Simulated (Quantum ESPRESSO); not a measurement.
## Strain and the band edges of ZrC (invented, zincblende type)

Aim: how do the band edges of ZrC (invented, zincblende type) move and split under small strains? The cell was relaxed beforehand at this level; its volume lies 28.0 % under that of the starting entry.

Method: DFT PBE, scalar-relativistic, plane waves, PseudoDojo stringent norm-conserving pseudopotentials, in Quantum ESPRESSO 7.5.

This is a report of a sequence of runs, with most program output left out.

## Step 1: The starting structure

Symmetry: F-43m, No. 216, cubic system. Conventional cell: a = 5.092 Å, b = 5.092 Å, c = 5.092 Å, α = 90.00°, β = 90.00°, γ = 90.00°. Nearest to Zr lie 4 C at 2.20 Å. Nearest to C lie 4 Zr at 2.20 Å. Farther neighbours are not listed.

## Step 2: Ground state

The self-consistent density of the unstrained cell, on which its band runs build.

Contents of scf.in:

```
&control
   calculation = 'scf'
   prefix = 'x'
   outdir = './tmp'
   pseudo_dir = './pseudo'
   tprnfor = .true.
   tstress = .true.
/
&system
   ibrav = 0
   nat = 2
   ntyp = 2
   ecutwfc = 82.0
   occupations = 'fixed'
   nbnd = 10
/
&electrons
   conv_thr = 1.0d-12
   mixing_beta = 0.7
   electron_maxstep = 100
/
ATOMIC_SPECIES
 Zr     91.2240  Zr.upf
 C      12.0110  C.upf
CELL_PARAMETERS angstrom
     0.000000000    2.545836114    2.545836114
     2.545836114    0.000000000    2.545836114
     2.545836114    2.545836114    0.000000000
ATOMIC_POSITIONS crystal
 Zr     0.000000000   0.000000000   0.000000000
 C      0.250000000   0.250000000   0.250000000
K_POINTS automatic
 10 10 10 0 0 0
```

Run with:

```console
OMP_NUM_THREADS=1 mpirun -n 4 pw.x -nk 4 -in scf.in > scf.out
```

The job ended after 7.6 s (4 MPI ranks of Arm Neoverse V2, shared host; peak memory 0.08 GiB; 30 s of CPU time).

This step gave:

```yaml
free_energy: -1541.8693 eV
energy_per_atom: -770.9346 eV
volume_per_atom: 16.50 Å³
pressure: -0.04600 GPa
gap_on_the_ground_state_mesh: 0.4901 eV
```

At this level the gap is 0.49 eV on the k-mesh of the self-consistent run, which can miss the band edges.

## Step 3: Curvature at the band edges

Central differences along 13 directions give the curvature at each extremum. Two step lengths are used, which the caption names.

Contents of bands.in:

```
&control
  verbosity = 'high'
   calculation = 'bands'
   prefix = 'x'
   outdir = './tmp'
   pseudo_dir = './pseudo'
/
&system
  nbnd = 16
   ibrav = 0
   nat = 2
   ntyp = 2
   ecutwfc = 82.0
   occupations = 'fixed'
/
&electrons
  diago_full_acc = .true.
  diago_thr_init = 1.0d-9
   conv_thr = 1.0d-12
   mixing_beta = 0.7
   electron_maxstep = 100
/
ATOMIC_SPECIES
 Zr     91.2240  Zr.upf
 C      12.0110  C.upf
CELL_PARAMETERS angstrom
     0.000000000    2.545836114    2.545836114
     2.545836114    0.000000000    2.545836114
     2.545836114    2.545836114    0.000000000
ATOMIC_POSITIONS crystal
 Zr     0.000000000   0.000000000   0.000000000
 C      0.250000000   0.250000000   0.250000000
K_POINTS crystal
 212
   0.000000000  0.407232543 -0.407232543 1
   0.000000000  0.423439839 -0.391025247 1
   0.016207296  0.407232543 -0.391025247 1
   0.016207296  0.423439839 -0.407232543 1
   0.011460289  0.418692832 -0.384311965 1
  -0.011460289  0.418692832 -0.407232543 1
   0.011460289  0.430153121 -0.395772254 1
  -0.011460289  0.407232543 -0.395772254 1
      [... 204 more points cut here ...]
```

Run with:

```console
OMP_NUM_THREADS=1 mpirun -n 4 pw.x -nk 4 -in bands.in > bands.out
```

It took 16 s on 4 MPI ranks; peak memory 0.09 GiB; 64 s of CPU time.

This step gave:

```
gap                             : 0.4836 eV
least direct gap at the extrema : 0.5569 eV
```

Principal masses from central differences at 0.008 and 0.03 1/Å; none where several bands meet, where no mass tensor could be fitted or where the gap at the point is too small for a parabola; 0.04 and 0.08 1/Å away from Γ, extrapolated to zero step, since the plane-wave count jumps with k; further search points (duplicates, points on the flank of a listed extremum, points without a mass tensor) are left out. Band extrema:

| band | point | k1 | k2 | k3 | valleys in the zone | degeneracy | E - E_VBM (eV) | direct gap there (eV) | m1 (m_e) | m2 (m_e) | m3 (m_e) | DOS mass of one valley (m_e) | conductivity mass (m_e) | non-parabolicity (1/eV) |
| --- | --- | --- | --- | --- | --- | --- | --- | --- | --- | --- | --- | --- | --- | --- |
| conduction | (0.1,-0.56,-0.35) | 0.0953 | 0.4439 | -0.3486 | 24 | 1 | 0.4836 | 0.5569 | 0.208 | 0.369 | 10.1 | 0.92 | 0.394 | - |
| conduction | Γ-X 0.84 | 0 | 0.4177 | 0.4177 | 6 | 1 | 0.6101 | 0.8593 | 0.479 | 0.479 | 1.75 | 0.737 | 0.632 | - |
| valence | X | 0 | 0.5 | 0.5 | 3 | 2 | 0 | 0.6371 | - | - | - | - | - | - |

The refined gap is 0.484 eV, 7 meV under the value on the ground-state mesh, which misses an extremum.

## Step 4: Ground state of the strained cell: uniform, +1 %

Uniform scaling of the cell gives the volume potentials and the stiffness against it.

The cell differs from the one that the last finished run ended in (a 3.600 → 3.636 Å, b 3.600 → 3.636 Å, c 3.600 → 3.636 Å).

scf.in, as its differences from that of step 2:

```diff
@@ -17,3 +17,3 @@
 &electrons
-   conv_thr = 1.0d-12
+   conv_thr = 1.0d-10
    mixing_beta = 0.7
@@ -25,5 +25,5 @@
 CELL_PARAMETERS angstrom
-     0.000000000    2.545836114    2.545836114
-     2.545836114    0.000000000    2.545836114
-     2.545836114    2.545836114    0.000000000
+     0.000000000    2.571294475    2.571294475
+     2.571294475    0.000000000    2.571294475
+     2.571294475    2.571294475    0.000000000
 ATOMIC_POSITIONS crystal
@@ -32,2 +32,2 @@
 K_POINTS automatic
- 10 10 10 0 0 0
+ 8 8 8 0 0 0
```

Run with:

```console
OMP_NUM_THREADS=1 mpirun -n 4 pw.x -nk 4 -in scf.in > scf.out
```

It took 5.6 s on 4 MPI ranks; peak memory 0.33 GiB; 22 s of CPU time.

The run ends at a pressure of -4.23 GPa.

## Step 5: Strained cell: uniform, +1 %

The levels at the band extrema in this cell.

Contents of bands.in:

```
&control
  verbosity = 'high'
   calculation = 'bands'
   prefix = 'x'
   outdir = './tmp'
   pseudo_dir = './pseudo'
/
&system
  nbnd = 15
   ibrav = 0
   nat = 2
   ntyp = 2
   ecutwfc = 82.0
   occupations = 'fixed'
/
&electrons
  diago_full_acc = .true.
  diago_thr_init = 1.0d-9
   conv_thr = 1.0d-10
   mixing_beta = 0.7
   electron_maxstep = 100
/
ATOMIC_SPECIES
 Zr     91.2240  Zr.upf
 C      12.0110  C.upf
CELL_PARAMETERS angstrom
     0.000000000    2.571294475    2.571294475
     2.571294475    0.000000000    2.571294475
     2.571294475    2.571294475    0.000000000
ATOMIC_POSITIONS crystal
 Zr     0.000000000   0.000000000   0.000000000
 C      0.250000000   0.250000000   0.250000000
K_POINTS crystal
 18
   0.000000000 -0.407232543  0.407232543 1
  -0.407232543  0.000000000  0.407232543 1
  -0.407232543  0.407232543  0.000000000 1
  -0.407232543  0.185534914 -0.407232543 1
  -0.407232543 -0.407232543  0.185534914 1
   0.185534914 -0.407232543 -0.407232543 1
  -0.095348746 -0.443939917  0.348591172 1
  -0.443939917 -0.095348746  0.348591172 1
  -0.095348746  0.348591172 -0.443939917 1
  -0.443939917  0.348591172 -0.095348746 1
   0.348591172 -0.095348746 -0.443939917 1
   0.348591172 -0.443939917 -0.095348746 1
   0.000000000  0.417706082  0.417706082 1
   0.417706082  0.000000000  0.417706082 1
   0.417706082  0.417706082  0.000000000 1
   0.000000000  0.500000000  0.500000000 1
   0.500000000  0.000000000  0.500000000 1
   0.500000000  0.500000000  0.000000000 1
```

Run with:

```console
OMP_NUM_THREADS=1 mpirun -n 4 pw.x -nk 4 -in bands.in > bands.out
```

Elapsed: 2.2 s, on 4 MPI ranks; peak memory 0.33 GiB.

From the highest filled level of the list; bands 1 to 8 are filled. Levels at the listed points:

```csv
k1,k2,k3,band 6 (eV),band 7 (eV),band 8 (eV),band 9 (eV),band 10 (eV),band 11 (eV)
0,-0.4072,0.4072,-3.117,-0.3136,-0.2526,0.5122,3.688,3.935
-0.4072,0,0.4072,-3.117,-0.3136,-0.2526,0.5122,3.688,3.935
-0.4072,0.4072,0,-3.117,-0.3136,-0.2526,0.5122,3.688,3.935
-0.4072,0.1855,-0.4072,-3.117,-0.3136,-0.2526,0.5122,3.688,3.935
-0.4072,-0.4072,0.1855,-3.117,-0.3136,-0.2526,0.5122,3.688,3.935
0.1855,-0.4072,-0.4072,-3.117,-0.3136,-0.2526,0.5122,3.688,3.935
-0.0953,-0.4439,0.3486,-2.932,-0.75,-0.0694,0.5072,3.295,4.222
-0.4439,-0.0953,0.3486,-2.932,-0.75,-0.0694,0.5072,3.295,4.222
-0.0953,0.3486,-0.4439,-2.932,-0.75,-0.0694,0.5072,3.295,4.222
-0.4439,0.3486,-0.0953,-2.932,-0.75,-0.0694,0.5072,3.295,4.222
0.3486,-0.0953,-0.4439,-2.932,-0.75,-0.0694,0.5072,3.295,4.222
0.3486,-0.4439,-0.0953,-2.932,-0.75,-0.0694,0.5072,3.295,4.222
0,0.4177,0.4177,-3.486,-0.2374,-0.2374,0.6286,4.215,4.897
0.4177,0,0.4177,-3.486,-0.2374,-0.2374,0.6286,4.215,4.897
0.4177,0.4177,0,-3.486,-0.2374,-0.2374,0.6286,4.215,4.897
0,0.5,0.5,-3.501,0,0,0.6463,4.32,4.471
0.5,0,0.5,-3.501,0,0,0.6463,4.32,4.471
0.5,0.5,0,-3.501,0,0,0.6463,4.32,4.471
```

## Step 6: Ground state of the strained cell: uniform, -1 %

The opposite sign, so that central differences cancel the even orders.

The cell differs from the one that the last finished run ended in (a 3.636 → 3.564 Å, b 3.636 → 3.564 Å, c 3.636 → 3.564 Å).

scf.in, as its differences from that of step 4:

```diff
@@ -25,5 +25,5 @@
 CELL_PARAMETERS angstrom
-     0.000000000    2.571294475    2.571294475
-     2.571294475    0.000000000    2.571294475
-     2.571294475    2.571294475    0.000000000
+     0.000000000    2.520377753    2.520377753
+     2.520377753    0.000000000    2.520377753
+     2.520377753    2.520377753    0.000000000
 ATOMIC_POSITIONS crystal
```

Run with:

```console
OMP_NUM_THREADS=1 mpirun -n 4 pw.x -nk 4 -in scf.in > scf.out
```

It took 4.9 s on 4 MPI ranks; peak memory 0.33 GiB; 19 s of CPU time.

The run ends at a pressure of 4.56 GPa.

## Step 7: Strained cell: uniform, -1 %

bands.in, as its differences from that of step 5:

```diff
@@ -26,5 +26,5 @@
 CELL_PARAMETERS angstrom
-     0.000000000    2.571294475    2.571294475
-     2.571294475    0.000000000    2.571294475
-     2.571294475    2.571294475    0.000000000
+     0.000000000    2.520377753    2.520377753
+     2.520377753    0.000000000    2.520377753
+     2.520377753    2.520377753    0.000000000
 ATOMIC_POSITIONS crystal
```

Run with:

```console
OMP_NUM_THREADS=1 mpirun -n 4 pw.x -nk 4 -in bands.in > bands.out
```

It took 2.3 s on 4 MPI ranks; peak memory 0.33 GiB.

From the highest filled level of the list; bands 1 to 8 are filled. Levels at the listed points:

| k1 | k2 | k3 | band 6 (eV) | band 7 (eV) | band 8 (eV) | band 9 (eV) | band 10 (eV) | band 11 (eV) |
| --- | --- | --- | --- | --- | --- | --- | --- | --- |
| 0 | -0.4072 | 0.4072 | -3.363 | -0.3501 | -0.2432 | 0.4622 | 3.874 | 4.16 |
| -0.4072 | 0 | 0.4072 | -3.363 | -0.3501 | -0.2432 | 0.4622 | 3.874 | 4.16 |
| -0.4072 | 0.4072 | 0 | -3.363 | -0.3501 | -0.2432 | 0.4622 | 3.874 | 4.16 |
| -0.4072 | 0.1855 | -0.4072 | -3.363 | -0.3501 | -0.2432 | 0.4622 | 3.874 | 4.16 |
| -0.4072 | -0.4072 | 0.1855 | -3.363 | -0.3501 | -0.2432 | 0.4622 | 3.874 | 4.16 |
| 0.1855 | -0.4072 | -0.4072 | -3.363 | -0.3501 | -0.2432 | 0.4622 | 3.874 | 4.16 |
| -0.0953 | -0.4439 | 0.3486 | -3.165 | -0.8016 | -0.0792 | 0.4679 | 3.455 | 4.471 |
| -0.4439 | -0.0953 | 0.3486 | -3.165 | -0.8016 | -0.0792 | 0.4679 | 3.455 | 4.471 |
| -0.0953 | 0.3486 | -0.4439 | -3.165 | -0.8016 | -0.0792 | 0.4679 | 3.455 | 4.471 |
| -0.4439 | 0.3486 | -0.0953 | -3.165 | -0.8016 | -0.0792 | 0.4679 | 3.455 | 4.471 |
| 0.3486 | -0.0953 | -0.4439 | -3.165 | -0.8016 | -0.0792 | 0.4679 | 3.455 | 4.471 |
| 0.3486 | -0.4439 | -0.0953 | -3.165 | -0.8016 | -0.0792 | 0.4679 | 3.455 | 4.471 |
| 0 | 0.4177 | 0.4177 | -3.756 | -0.2613 | -0.2613 | 0.599 | 4.462 | 5.19 |
| 0.4177 | 0 | 0.4177 | -3.756 | -0.2613 | -0.2613 | 0.599 | 4.462 | 5.19 |
| 0.4177 | 0.4177 | 0 | -3.756 | -0.2613 | -0.2613 | 0.599 | 4.462 | 5.19 |
| 0 | 0.5 | 0.5 | -3.776 | 0 | 0 | 0.6368 | 4.579 | 4.748 |
| 0.5 | 0 | 0.5 | -3.776 | 0 | 0 | 0.6368 | 4.579 | 4.748 |
| 0.5 | 0.5 | 0 | -3.776 | 0 | 0 | 0.6368 | 4.579 | 4.748 |

## Step 8: Ground state of the strained cell: along z, +1 %

A stretch along z lowers the symmetry: it can split degenerate edges and shift valleys on the z axis against those on x and y.

The cell differs from the one that the last finished run ended in (a 3.564 → 3.618 Å, b 3.564 → 3.618 Å, c 3.564 → 3.600 Å, γ 60.0 → 59.7°).

scf.in, as its differences from that of step 6:

```diff
@@ -25,5 +25,5 @@
 CELL_PARAMETERS angstrom
-     0.000000000    2.520377753    2.520377753
-     2.520377753    0.000000000    2.520377753
-     2.520377753    2.520377753    0.000000000
+     0.000000000    2.545836114    2.571294475
+     2.545836114    0.000000000    2.571294475
+     2.545836114    2.545836114    0.000000000
 ATOMIC_POSITIONS crystal
```

Run with:

```console
OMP_NUM_THREADS=1 mpirun -n 4 pw.x -nk 4 -in scf.in > scf.out
```

Elapsed: 9.1 s, on 4 MPI ranks; peak memory 0.33 GiB; 36 s of CPU time.

The run ends at a pressure of -1.53 GPa.

## Step 9: Strained cell: along z, +1 %

bands.in, as its differences from that of step 7:

```diff
@@ -26,5 +26,5 @@
 CELL_PARAMETERS angstrom
-     0.000000000    2.520377753    2.520377753
-     2.520377753    0.000000000    2.520377753
-     2.520377753    2.520377753    0.000000000
+     0.000000000    2.545836114    2.571294475
+     2.545836114    0.000000000    2.571294475
+     2.545836114    2.545836114    0.000000000
 ATOMIC_POSITIONS crystal
```

Run with:

```console
OMP_NUM_THREADS=1 mpirun -n 4 pw.x -nk 4 -in bands.in > bands.out
```

Run time: 2.4 s. Hardware: 4 MPI ranks; peak memory 0.33 GiB.

From the highest filled level of the list; bands 1 to 8 are filled. Levels at the listed points:

| k1 | k2 | k3 | band 6 (eV) | band 7 (eV) | band 8 (eV) | band 9 (eV) | band 10 (eV) | band 11 (eV) |
| --- | --- | --- | --- | --- | --- | --- | --- | --- |
| 0 | -0.4072 | 0.4072 | -3.216 | -0.3592 | -0.2764 | 0.4872 | 3.726 | 4.005 |
| -0.4072 | 0 | 0.4072 | -3.216 | -0.3592 | -0.2764 | 0.4872 | 3.726 | 4.005 |
| -0.4072 | 0.4072 | 0 | -3.221 | -0.325 | -0.2633 | 0.4547 | 3.732 | 3.954 |
| -0.4072 | 0.1855 | -0.4072 | -3.216 | -0.3592 | -0.2764 | 0.4872 | 3.726 | 4.005 |
| -0.4072 | -0.4072 | 0.1855 | -3.221 | -0.325 | -0.2633 | 0.4547 | 3.732 | 3.954 |
| 0.1855 | -0.4072 | -0.4072 | -3.216 | -0.3592 | -0.2764 | 0.4872 | 3.726 | 4.005 |
| -0.0953 | -0.4439 | 0.3486 | -3.026 | -0.7861 | -0.083 | 0.4712 | 3.326 | 4.251 |
| -0.4439 | -0.0953 | 0.3486 | -3.026 | -0.7861 | -0.083 | 0.4712 | 3.326 | 4.251 |
| -0.0953 | 0.3486 | -0.4439 | -3.029 | -0.805 | -0.1276 | 0.5004 | 3.341 | 4.334 |
| -0.4439 | 0.3486 | -0.0953 | -3.031 | -0.7739 | -0.073 | 0.4507 | 3.314 | 4.261 |
| 0.3486 | -0.0953 | -0.4439 | -3.029 | -0.805 | -0.1276 | 0.5004 | 3.341 | 4.334 |
| 0.3486 | -0.4439 | -0.0953 | -3.031 | -0.7739 | -0.073 | 0.4507 | 3.314 | 4.261 |
| 0 | 0.4177 | 0.4177 | -3.592 | -0.3035 | -0.251 | 0.618 | 4.265 | 4.998 |
| 0.4177 | 0 | 0.4177 | -3.592 | -0.3035 | -0.251 | 0.618 | 4.265 | 4.998 |
| 0.4177 | 0.4177 | 0 | -3.598 | -0.2456 | -0.2456 | 0.5569 | 4.283 | 4.932 |
| 0 | 0.5 | 0.5 | -3.609 | -0.0522 | -0.0133 | 0.6436 | 4.354 | 4.584 |
| 0.5 | 0 | 0.5 | -3.609 | -0.0522 | -0.0133 | 0.6436 | 4.354 | 4.584 |
| 0.5 | 0.5 | 0 | -3.616 | 0 | 0 | 0.5771 | 4.387 | 4.508 |

## Step 10: Ground state of the strained cell: along z, -1 %

The same strain reversed: the difference of the two runs gives the linear term.

The cell differs from the one that the last finished run ended in (a 3.618 → 3.582 Å, b 3.618 → 3.582 Å, α 60.2 → 59.8°, β 60.2 → 59.8°, γ 59.7 → 60.3°).

scf.in, as its differences from that of step 8:

```diff
@@ -25,4 +25,4 @@
 CELL_PARAMETERS angstrom
-     0.000000000    2.545836114    2.571294475
-     2.545836114    0.000000000    2.571294475
+     0.000000000    2.545836114    2.520377753
+     2.545836114    0.000000000    2.520377753
      2.545836114    2.545836114    0.000000000
```

Run with:

```console
OMP_NUM_THREADS=1 mpirun -n 4 pw.x -nk 4 -in scf.in > scf.out
```

Elapsed: 8.2 s, on 4 MPI ranks; peak memory 0.33 GiB; 32 s of CPU time.

The run ends at a pressure of 1.39 GPa.

## Step 11: Strained cell: along z, -1 %

bands.in, as its differences from that of step 9:

```diff
@@ -26,4 +26,4 @@
 CELL_PARAMETERS angstrom
-     0.000000000    2.545836114    2.571294475
-     2.545836114    0.000000000    2.571294475
+     0.000000000    2.545836114    2.520377753
+     2.545836114    0.000000000    2.520377753
      2.545836114    2.545836114    0.000000000
```

Run with:

```console
OMP_NUM_THREADS=1 mpirun -n 4 pw.x -nk 4 -in bands.in > bands.out
```

Wall time 2.3 s (4 MPI ranks); peak memory 0.33 GiB.

From the highest filled level of the list; bands 1 to 8 are filled. Levels at the listed points:

| k1 | k2 | k3 | band 6 (eV) | band 7 (eV) | band 8 (eV) | band 9 (eV) | band 10 (eV) | band 11 (eV) |
| --- | --- | --- | --- | --- | --- | --- | --- | --- |
| 0 | -0.4072 | 0.4072 | -3.31 | -0.3582 | -0.2727 | 0.4404 | 3.783 | 4.038 |
| -0.4072 | 0 | 0.4072 | -3.31 | -0.3582 | -0.2727 | 0.4404 | 3.783 | 4.038 |
| -0.4072 | 0.4072 | 0 | -3.306 | -0.3889 | -0.287 | 0.4738 | 3.779 | 4.088 |
| -0.4072 | 0.1855 | -0.4072 | -3.31 | -0.3582 | -0.2727 | 0.4404 | 3.783 | 4.038 |
| -0.4072 | -0.4072 | 0.1855 | -3.306 | -0.3889 | -0.287 | 0.4738 | 3.779 | 4.088 |
| 0.1855 | -0.4072 | -0.4072 | -3.31 | -0.3582 | -0.2727 | 0.4404 | 3.783 | 4.038 |
| -0.0953 | -0.4439 | 0.3486 | -3.117 | -0.8178 | -0.1184 | 0.4559 | 3.374 | 4.388 |
| -0.4439 | -0.0953 | 0.3486 | -3.117 | -0.8178 | -0.1184 | 0.4559 | 3.374 | 4.388 |
| -0.0953 | 0.3486 | -0.4439 | -3.114 | -0.796 | -0.0733 | 0.4257 | 3.357 | 4.303 |
| -0.4439 | 0.3486 | -0.0953 | -3.113 | -0.8281 | -0.127 | 0.4764 | 3.385 | 4.379 |
| 0.3486 | -0.0953 | -0.4439 | -3.114 | -0.796 | -0.0733 | 0.4257 | 3.357 | 4.303 |
| 0.3486 | -0.4439 | -0.0953 | -3.113 | -0.8281 | -0.127 | 0.4764 | 3.385 | 4.379 |
| 0 | 0.4177 | 0.4177 | -3.694 | -0.2998 | -0.2456 | 0.5581 | 4.346 | 5.048 |
| 0.4177 | 0 | 0.4177 | -3.694 | -0.2998 | -0.2456 | 0.5581 | 4.346 | 5.048 |
| 0.4177 | 0.4177 | 0 | -3.689 | -0.3038 | -0.3038 | 0.622 | 4.342 | 5.102 |
| 0 | 0.5 | 0.5 | -3.714 | -0.0395 | 0 | 0.5867 | 4.43 | 4.641 |
| 0.5 | 0 | 0.5 | -3.714 | -0.0395 | 0 | 0.5867 | 4.43 | 4.641 |
| 0.5 | 0.5 | 0 | -3.707 | -0.0513 | -0.0513 | 0.6562 | 4.459 | 4.656 |

## Step 12: Ground state of the strained cell: shear along [111], +1 %

A shear along [111] gives the trigonal potential and C44. The ions follow it, since the sublattices can shift against each other.

The cell differs from the one that the last finished run ended in (a 3.582 → 3.637 Å, b 3.582 → 3.637 Å, c 3.600 → 3.637 Å, α 59.8 → 58.7°, β 59.8 → 58.7°, γ 60.3 → 58.7°).

Contents of relax.in:

```
&control
   calculation = 'relax'
   prefix = 'x'
   outdir = './tmp'
   pseudo_dir = './pseudo'
   tprnfor = .true.
   tstress = .true.
   forc_conv_thr = 1.5d-04
   etot_conv_thr = 1.0d-06
   nstep = 40
/
&system
   ibrav = 0
   nat = 2
   ntyp = 2
   ecutwfc = 82.0
   occupations = 'fixed'
   nbnd = 10
/
&electrons
   conv_thr = 1.0d-10
   mixing_beta = 0.7
   electron_maxstep = 100
/
&ions
/
ATOMIC_SPECIES
 Zr     91.2240  Zr.upf
 C      12.0110  C.upf
CELL_PARAMETERS angstrom
     0.050916722    2.571294475    2.571294475
     2.571294475    0.050916722    2.571294475
     2.571294475    2.571294475    0.050916722
ATOMIC_POSITIONS crystal
 Zr     0.000000000   0.000000000   0.000000000
 C      0.250000000   0.250000000   0.250000000
K_POINTS automatic
 8 8 8 0 0 0
```

Run with:

```console
OMP_NUM_THREADS=1 mpirun -n 4 pw.x -nk 4 -in relax.in > relax.out
```

It took 29 s on 4 MPI ranks; peak memory 0.33 GiB.

The relaxation ends 1.8 meV an atom lower, with a largest force of 5.0e-4 eV/Å.

(Continued in part 2 of 2.)

[Launcher and loader lines and one remark on files are left out of these logs.]

[Logs are printed without paths, hosts, clocks, repeated set-up lines and the standing remarks that a program may print on its own settings, such as how far it seeks lower states.]

[Hosts, paths, dates, database ids (printed as entryN), source tags and the programs' standing remarks are cut or masked in the printed files.]
